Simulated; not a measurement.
Entries from a set of simulations; values are calculated unless marked as measured.

```json
{"subject": "Slab bands of 3 layers of Ag on Au(111)", "lattice_ang": [[2.885, 0.0, 0.0], [1.4425, 2.4985, 0.0], [0.0, 0.0, 41.5559]], "atoms": [["Au", 0.6667, 0.6667, 0.2105], ["Au", 1.0, 1.0, 0.2708], ["Au", 0.3333, 0.3333, 0.3299], ["Au", 0.6667, 0.6667, 0.3866], ["Au", 0.0, 0.0, 0.4433], ["Au", 0.3333, 0.3333, 0.5], ["Au", 0.6667, 0.6667, 0.5594], ["Au", 0.0, 0.0, 0.6193], ["Ag", 0.3333, 0.3333, 0.6777], ["Ag", 0.6667, 0.6667, 0.7355], ["Ag", 0.0, 0.0, 0.7938]], "method": "plane-wave DFT, PBE, built-in PAW (and 2 further levels or steps)", "program": "unnamed code", "settings_of_one_run": "cutoff 420 eV, 18×18×1 k-mesh, Fermi-Dirac occupations, smearing width 0.05 eV, surface 3 layers of Ag on Au(111)", "cost": "5 runs, 39 min in all on 4 threads of Arm Neoverse V2, shared host (the runs of this entry)", "notes": "The program’s warnings: xc potential rough in thin density. The in-plane lattice is held at a typed value, so part of the relaxation answers the strain against the functional’s own lattice constant. Image-potential states are missing at this level, since the potential falls off too fast in the vacuum.", "results": {"work_function_upper_face": "4.49 eV", "work_function_lower_face": "5.27 eV", "largest_split_over_2k_that_stays_linear_in_k": "0.735 eV Å", "level_with_weight_on_the_outer_layers_nearest_the_fermi_level_at_the_zone_centre": "-0.236 eV", "level_with_weight_on_the_outer_layers_nearest_the_fermi_level_at_m": "-1.32 eV"}}
```

[Logs are printed without paths, hosts, clocks, repeated set-up lines and the standing remarks that a program may print on its own settings, such as how far it seeks lower states.]

[Hosts, paths, dates, database ids (printed as entryN), source tags and the programs' standing remarks are cut or masked in the printed files.]

[Maps of the electrostatic potential energy from the program leave out the sawtooth potential of an applied field or a dipole correction, so their vacuum need not be flat; planar profiles and work functions include it.]
